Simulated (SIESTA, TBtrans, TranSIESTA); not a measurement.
# Green-function transport: 7 atomic layers of Si(001) between CoSi2(001) leads (relaxed at zero bias, lead layers held)

A study of how the conductance of 7 atomic layers of Si(001) between CoSi2(001) leads (relaxed at zero bias, lead layers held) changes with the level of theory. The current runs along the third cell vector; the first and last atoms are layers of the leads.

Program: SIESTA 5.4.2, TranSIESTA 5.4.2 and TBtrans 5.4.2. Level of theory: PBE, numerical atomic orbitals (DZP), PseudoDojo norm-conserving files converted to PSML; other levels are named step by step, in the first sound run; inputs show where later runs differ. Results are calculated unless marked as measured.

## Step 1: The starting structure

The cell holds 45 atoms: 12 Co and 33 Si. Its edges and angles: a = 3.818 Å, b = 3.818 Å, c = 43.600 Å, α = 90.0°, β = 90.0°, γ = 90.0°. Regions: left electrode layer, 12 atoms (4 Co and 8 Si); scattering region, 21 atoms (4 Co and 17 Si); right electrode layer, 12 atoms (4 Co and 8 Si). The structure's axis is c.

## Step 2: Relaxation with the leads held

Contact distances set the coupling to the leads, so they are relaxed before any transport step; the lead layers are held so that they stay copies of the electrode cell.

File RELAX.fdf:

```
SystemLabel RELAX
NumberOfAtoms 45
NumberOfSpecies 2
%block ChemicalSpeciesLabel
  1 27 Co
  2 14 Si
%endblock ChemicalSpeciesLabel
LatticeConstant 1.0 Ang
%block LatticeVectors
  3.818377 0.000000 0.000000
  0.000000 3.818377 0.000000
  0.000000 0.000000 43.599500
%endblock LatticeVectors
AtomicCoordinatesFormat Ang
%block AtomicCoordinatesAndAtomicSpecies
  0.000000 0.000000 0.675000 1
  1.909188 0.000000 2.025000 2
  0.000000 1.909188 2.025000 2
  1.909188 1.909188 3.375000 1
  1.909188 0.000000 4.725000 2
  0.000000 1.909188 4.725000 2
  0.000000 0.000000 6.075000 1
  1.909188 0.000000 7.425000 2
  0.000000 1.909188 7.425000 2
  1.909188 1.909188 8.775000 1
  1.909188 0.000000 10.125000 2
  0.000000 1.909188 10.125000 2
  0.000000 0.000000 11.475000 1
  1.909188 0.000000 12.825000 2
  0.000000 1.909188 12.825000 2
  1.909188 1.909188 14.175000 1
  1.909188 0.000000 15.525000 2
  0.000000 1.909188 15.525000 2
  0.000000 0.000000 16.975000 2
  1.909188 0.000000 18.358250 2
  1.909188 1.909188 19.741500 2
  0.000000 1.909188 21.124750 2
  0.000000 0.000000 22.508000 2
  1.909188 0.000000 23.891250 2
  1.909188 1.909188 25.274500 2
  1.909188 0.000000 26.724500 2
  0.000000 1.909188 26.724500 2
  0.000000 0.000000 28.074500 1
  1.909188 0.000000 29.424500 2
  0.000000 1.909188 29.424500 2
  1.909188 1.909188 30.774500 1
  1.909188 0.000000 32.124500 2
  0.000000 1.909188 32.124500 2
  0.000000 0.000000 33.474500 1
  1.909188 0.000000 34.824500 2
  0.000000 1.909188 34.824500 2
  1.909188 1.909188 36.174500 1
  1.909188 0.000000 37.524500 2
  0.000000 1.909188 37.524500 2
  0.000000 0.000000 38.874500 1
  1.909188 0.000000 40.224500 2
  0.000000 1.909188 40.224500 2
  1.909188 1.909188 41.574500 1
  1.909188 0.000000 42.924500 2
  0.000000 1.909188 42.924500 2
%endblock AtomicCoordinatesAndAtomicSpecies
XC.Functional GGA
XC.Authors PBE
PAO.BasisSize DZP
PAO.EnergyShift 0.01 Ry
PAO.SplitNorm 0.15
Mesh.Cutoff 250 Ry
ElectronicTemperature 800 K
Spin non-polarized
MaxSCFIterations 70
SCF.MustConverge true
SCF.DM.Tolerance 0.001
SCF.H.Tolerance 0.01 eV
SCF.Mixer.Method Pulay
SCF.Mixer.Weight 0.05
SCF.Mixer.History 10
WriteMullikenPop 1
%block kgrid.MonkhorstPack
  5 0 0 0.0
  0 5 0 0.0
  0 0 1 0.0
%endblock kgrid.MonkhorstPack
Diag.ParallelOverK true
MD.TypeOfRun Broyden
MD.Steps 16
MD.MaxForceTol 0.08 eV/Ang
MD.MaxDispl 0.15 Ang
Geometry.Must.Converge false
WriteForces true
WriteMDXmol true
%block Geometry.Constraints
  atom [1 -- 12]
  atom [34 -- 45]
%endblock Geometry.Constraints
```

Started as:

```
OMP_NUM_THREADS=1 mpirun -n 4 siesta RELAX.fdf > relax.out
```

Output:

```text
[set-up: chosen lines alone; mixer, timer, moment and ruler lines and repeats of a warning are left out throughout]
                           *  WELCOME TO SIESTA  *
reinit: Reading from file RELAX.fdf
reinit: System Label: RELAX
Semicore shell(s) with  8 electrons included in the valence for Co
%block PAO.Basis                 # Define Basis set
# WARNING: This information might be incomplete!
Co                    5                    # Species label, number of l-shells
 n=3   0   1                         # n, l, Nzeta
   2.290
   1.000
 n=4   0   2                         # n, l, Nzeta
   6.393      4.640
   1.000      1.000
 n=3   1   1                         # n, l, Nzeta
   2.537
   1.000
 n=4   1   1                         # n, l, Nzeta
   6.393
   1.000
 n=3   2   2                         # n, l, Nzeta
   3.921      2.439
   1.000      1.000
Si                    2                    # Species label, number of l-shells
 n=3   0   2                         # n, l, Nzeta
   5.392      3.847
   1.000      1.000
 n=3   1   2 P   1                   # n, l, Nzeta, Polarization, NzetaPol
   6.844      4.952
   1.000      1.000
%endblock PAO.Basis
siesta: System type = bulk
initatomlists: Number of atoms, orbitals, and projectors:     45   657   810
redata: Spin configuration                          = none
redata: Mesh Cutoff                                 =   250.0000 Ry
redata: Max. number of SCF Iter                     =       70
Total number of electrons:   336.000000
siesta: k-grid: Number of k-points = 13
  [ 1 -- 12 ]
  [ 34 -- 45 ]
                        Begin Broyden opt. move =      0
Attempting to read DM from file... Failed...
InitMesh: MESH = 40 x 40 x 432 = 691200
InitMesh: Mesh cutoff (required, used) =   250.000   271.335 Ry
[...]
iscf     Eharris(eV)        E_KS(eV)     FreeEng(eV)     dDmax    Ef(eV) dHmax(eV)
   scf:    1   -52820.074300   -53505.385020   -53505.856737  1.717610 -3.547074 58.469314
   scf:    2   -49249.595602   -52323.015945   -52323.207808  0.256646 -4.164152283.381457
   scf:    3   -53537.996812   -53690.563628   -53690.872964  0.250452 -4.205005 44.139985
   scf:    4   -53690.978317   -53719.780669   -53720.059980  0.118205 -4.315413 29.631909
   scf:    5   -53769.153461   -53752.692899   -53752.933770  0.055820 -4.522536 17.378044
   scf:    6   -53766.149423   -53766.355766   -53766.606051  0.051031 -4.655225  8.553732
   scf:    7   -53767.697141   -53767.415090   -53767.662455  0.016540 -4.676629  2.436314
   scf:    8   -53767.473412   -53767.460870   -53767.708230  0.001843 -4.677130  1.698025
   scf:    9   -53767.785720   -53767.680502   -53767.928968  0.022800 -4.679713  1.770423
   scf:   10   -53768.137439   -53767.982775   -53768.235287  0.036589 -4.674471  1.487996
   scf:   11   -53768.090577   -53768.039546   -53768.292369  0.006729 -4.672128  1.029935
   scf:   12   -53768.204628   -53768.142434   -53768.396508  0.022208 -4.664622  0.637010
[... 132 or more further cycles, with the geometry moves between them ...]
   scf:    1   -53655.227846   -53731.052511   -53731.360368  0.077146 -4.546753 44.847332
   scf:    2  1170615.305266   352635.380895   352635.238391 36.017977-23.126155**********
   scf:    3   -61091.331644   -53710.397816   -53710.592103 36.016899 -4.690407 56.838417
   scf:    4   -53746.092495   -53751.188545   -53751.418709  0.046566 -4.665290 33.231350
   scf:    5   -53769.861874   -53765.039206   -53765.264486  0.023580 -4.659849 14.000275
   scf:    6   -53770.120565   -53768.509725   -53768.750349  0.016158 -4.636866  4.408013
   scf:    7   -53768.949148   -53768.839064   -53769.086864  0.007320 -4.629642  1.123336
   scf:    8   -53768.853714   -53768.854654   -53769.104057  0.002306 -4.628163  0.347762
   scf:    9   -53768.833696   -53768.849609   -53769.100894  0.002311 -4.626578  0.553590
   scf:   10   -53768.855148   -53768.856406   -53769.106361  0.001300 -4.627815  0.111351
   scf:   11   -53768.854700   -53768.855971   -53769.106423  0.000560 -4.627485  0.102301
   scf:   12   -53768.856586   -53768.856365   -53769.106615  0.000241 -4.627702  0.009964
SCF Convergence by DM+H criterion
max |DM_out - DM_in|         :     0.0002411785
max |H_out - H_in|      (eV) :     0.0099642441
SCF cycle converged after 12 iterations
[...]
siesta: E_KS(eV) =           -53768.8564
[...]
Max    0.074592    constrained
[...]
outcoor: Relaxed atomic coordinates (Ang):
[...]
siesta: Final energy (eV):
siesta:  Band Struct. =   -9018.638377
siesta:       Kinetic =   23607.732176
siesta:       Hartree =   80235.372706
siesta:         Edftu =       0.000000
siesta:       Eso     =       0.000000
siesta:    Ext. field =       0.000000
siesta:         Exch. =   -9979.104024
siesta:         Corr. =    -607.347881
siesta:     Bulk bias =       0.000000
siesta:   Exch.-corr. =  -10586.451906
siesta:  Ion-electron = -184718.805834
siesta:       Ion-ion =   37693.296492
siesta:       Ekinion =       0.000000
siesta: D3 dispersion =       0.000000
siesta:         Total =  -53768.856365
siesta:         Fermi =      -4.627702
[...]
WARNING: BASIS_ENTHALPY and BASIS_HARRIS_ENTHALPY files are deprecated. They will be removed in future releases.
[...]
Job completed
Job completed
```

It took 20 min on 4 MPI ranks of Arm Neoverse V2, shared host; peak memory 1.8 GiB.

Step by step:

```
step  energy less that of the first step (eV)
   1                                   0.0000
   2                                  -0.2697
   3                                  -0.5301
   4                                  -0.5333
   5                                  -0.5912
   6                                  -0.6115
   7                                  -0.6311
   8                                  -0.6329
   9                                  -0.6393
  10                                  -0.6479
```

The atoms that moved most (Å):

| atom | dx | dy | dz | length |
| --- | --- | --- | --- | --- |
| Si26 | 0.000 | 0.000 | 0.256 | 0.256 |
| Si17 | 0.000 | 0.000 | -0.249 | 0.249 |
| Si29 | 0.000 | 0.000 | 0.102 | 0.102 |
| Si14 | 0.000 | 0.000 | -0.087 | 0.087 |
| Si24 | 0.000 | 0.000 | -0.078 | 0.078 |
| Si20 | 0.000 | 0.000 | 0.077 | 0.077 |
| Si30 | 0.000 | 0.000 | 0.071 | 0.071 |
| Si19 | 0.000 | 0.000 | 0.058 | 0.058 |

Numbers from this step:

* free energy: -53769.1066 eV
* Fermi energy: -4.628 eV
* orbitals: 657
* largest force component on a free atom: 0.07459 eV/Å
* geometry steps: 11

The path lists 10 of the run's 11 geometries; the energy of the last one is missing from the table. From the first geometry to the last the energy changes by -0.653 eV.

## Step 3: The electrode

This step: PBE, numerical atomic orbitals (DZP), PseudoDojo norm-conserving files converted to PSML; periodic bulk run (SIESTA 5.4.2).

System of this step: principal layer of the lead. The structure is cubic, space group Fm-3m (No. 225). Conventional cell: a = 5.400 Å, b = 5.400 Å, c = 5.400 Å, α = 90.00°, β = 90.00°, γ = 90.00°. Co has 8 Si at 2.34 Å nearest. Si has 4 Co at 2.34 Å nearest. Farther neighbours are not listed.

First the electrode alone: a periodic run of one principal layer, saved for the self-energies. Its Fermi level is the reference for all that follows.

File ELEC.fdf:

```
SystemLabel ELEC
NumberOfAtoms 12
NumberOfSpecies 2
%block ChemicalSpeciesLabel
  1 27 Co
  2 14 Si
%endblock ChemicalSpeciesLabel
LatticeConstant 1.0 Ang
%block LatticeVectors
  3.818377 0.000000 0.000000
  0.000000 3.818377 0.000000
  0.000000 0.000000 10.800000
%endblock LatticeVectors
AtomicCoordinatesFormat Ang
%block AtomicCoordinatesAndAtomicSpecies
  0.000000 0.000000 0.675000 1
  1.909188 0.000000 2.025000 2
  0.000000 1.909188 2.025000 2
  1.909188 1.909188 3.375000 1
  1.909188 0.000000 4.725000 2
  0.000000 1.909188 4.725000 2
  0.000000 0.000000 6.075000 1
  1.909188 0.000000 7.425000 2
  0.000000 1.909188 7.425000 2
  1.909188 1.909188 8.775000 1
  1.909188 0.000000 10.125000 2
  0.000000 1.909188 10.125000 2
%endblock AtomicCoordinatesAndAtomicSpecies
XC.Functional GGA
XC.Authors PBE
PAO.BasisSize DZP
PAO.EnergyShift 0.01 Ry
PAO.SplitNorm 0.15
Mesh.Cutoff 300 Ry
ElectronicTemperature 300 K
Spin non-polarized
MaxSCFIterations 200
SCF.MustConverge true
SCF.DM.Tolerance 0.0001
SCF.H.Tolerance 0.001 eV
SCF.Mixer.Method Pulay
SCF.Mixer.Weight 0.05
SCF.Mixer.History 10
WriteMullikenPop 1
%block kgrid.MonkhorstPack
  8 0 0 0.0
  0 8 0 0.0
  0 0 10 0.0
%endblock kgrid.MonkhorstPack
Diag.ParallelOverK true
TS.HS.Save true
TS.DE.Save true
```

Started as:

```
OMP_NUM_THREADS=1 mpirun -n 4 siesta ELEC.fdf > dzp.lead.out
```

Output:

```text
[set-up: chosen lines alone; mixer, timer, moment and ruler lines and repeats of a warning are left out throughout]
                           *  WELCOME TO SIESTA  *
reinit: Reading from file ELEC.fdf
reinit: System Label: ELEC
Semicore shell(s) with  8 electrons included in the valence for Co
%block PAO.Basis                 # Define Basis set
# WARNING: This information might be incomplete!
Co                    5                    # Species label, number of l-shells
 n=3   0   1                         # n, l, Nzeta
   2.290
   1.000
 n=4   0   2                         # n, l, Nzeta
   6.393      4.640
   1.000      1.000
 n=3   1   1                         # n, l, Nzeta
   2.537
   1.000
 n=4   1   1                         # n, l, Nzeta
   6.393
   1.000
 n=3   2   2                         # n, l, Nzeta
   3.921      2.439
   1.000      1.000
Si                    2                    # Species label, number of l-shells
 n=3   0   2                         # n, l, Nzeta
   5.392      3.847
   1.000      1.000
 n=3   1   2 P   1                   # n, l, Nzeta, Polarization, NzetaPol
   6.844      4.952
   1.000      1.000
%endblock PAO.Basis
siesta: System type = bulk
initatomlists: Number of atoms, orbitals, and projectors:     12   180   216
redata: Spin configuration                          = none
redata: Mesh Cutoff                                 =   300.0000 Ry
redata: Max. number of SCF Iter                     =      200
Total number of electrons:   100.000000
siesta: k-grid: Number of k-points = 360
Attempting to read DM from file... Failed...
InitMesh: MESH = 40 x 40 x 120 = 192000
InitMesh: Mesh cutoff (required, used) =   300.000   303.294 Ry
[...]
iscf     Eharris(eV)        E_KS(eV)     FreeEng(eV)     dDmax    Ef(eV) dHmax(eV)
   scf:    1   -17336.804356   -17513.898288   -17513.916211  1.617248 -3.523756 27.320898
   scf:    2   -17588.648639   -17556.135312   -17556.146834  0.121658 -4.101057 16.352059
   scf:    3   -17581.732503   -17578.272632   -17578.281596  0.139563 -4.805330  1.008269
   scf:    4   -17577.541704   -17578.135657   -17578.142839  0.069193 -4.886123  1.768895
   scf:    5   -17578.685868   -17578.592527   -17578.602638  0.065020 -4.789365  0.022102
   scf:    6   -17578.592077   -17578.592330   -17578.602472  0.000176 -4.788233  0.047811
   scf:    7   -17578.592452   -17578.592639   -17578.602754  0.002239 -4.790715  0.028105
   scf:    8   -17578.591873   -17578.592463   -17578.602660  0.000478 -4.787688  0.042551
   scf:    9   -17578.592709   -17578.592684   -17578.602826  0.000353 -4.789801  0.006304
   scf:   10   -17578.592683   -17578.592684   -17578.602825  0.000012 -4.789860  0.007629
mix: Pulay -- inversion failed, > SVD [rank/size] 4 / 9
   scf:   11   -17578.592670   -17578.592680   -17578.602830  0.000056 -4.789507  0.000696
SCF Convergence by DM+H criterion
max |DM_out - DM_in|         :     0.0000563071
max |H_out - H_in|      (eV) :     0.0006962394
SCF cycle converged after 11 iterations
[...]
siesta: E_KS(eV) =           -17578.5927
[...]
Max    0.000006    constrained
[...]
siesta: Final energy (eV):
siesta:  Band Struct. =   -2894.573006
siesta:       Kinetic =    7741.736032
siesta:       Hartree =    6488.271804
siesta:         Edftu =       0.000000
siesta:       Eso     =       0.000000
siesta:    Ext. field =       0.000000
siesta:         Exch. =   -3214.532968
siesta:         Corr. =    -186.558285
siesta:     Bulk bias =       0.000000
siesta:   Exch.-corr. =   -3401.091253
siesta:  Ion-electron =  -20954.099549
siesta:       Ion-ion =   -7453.409713
siesta:       Ekinion =       0.000000
siesta: D3 dispersion =       0.000000
siesta:         Total =  -17578.592680
siesta:         Fermi =      -4.789507
[...]
WARNING: BASIS_ENTHALPY and BASIS_HARRIS_ENTHALPY files are deprecated. They will be removed in future releases.
[...]
Mulliken Atomic Populations:
Atom #   charge [q] valence [e]  Species
     1     0.385540   16.614460  Co
     2    -0.192770    4.192770  Si
     3    -0.192770    4.192770  Si
     4     0.385540   16.614460  Co
     5    -0.192770    4.192770  Si
     6    -0.192770    4.192770  Si
     7     0.385540   16.614460  Co
     8    -0.192770    4.192770  Si
     9    -0.192770    4.192770  Si
    10     0.385540   16.614460  Co
    11    -0.192770    4.192770  Si
    12    -0.192770    4.192770  Si
--------------------
 Total    -0.000000
[...]
Job completed
Job completed
```

Elapsed: 42 s, on 4 MPI ranks; peak memory 0.9 GiB.

This step gave:

- free energy: -17578.6028 eV
- Fermi energy: -4.790 eV
- orbitals: 180
- largest coupling past the next principal layer: 0 eV

SIESTA lists orbital radii in bohr. The longest on the lead's atoms, 6.84 bohr, is 3.62 Å, so two such orbitals overlap up to 7.24 Å; the nearest atoms of layers two apart are 12.30 Å apart. The projectors of the pseudopotentials let the Hamiltonian reach a little farther than the overlap.

A principal layer may touch only the next one. The stored Hamiltonian has no element past the next layer.

[end of part 1 of 4]

[Logs are printed without paths, hosts, clocks, repeated set-up lines and the standing remarks that a program may print on its own settings, such as how far it seeks lower states.]

[Hosts, paths, dates, database ids (printed as entryN), source tags and the programs' standing remarks are cut or masked in the printed files.]

[The hand estimate by Mott's formula is printed only where it lies within 25 % of the full integral.]
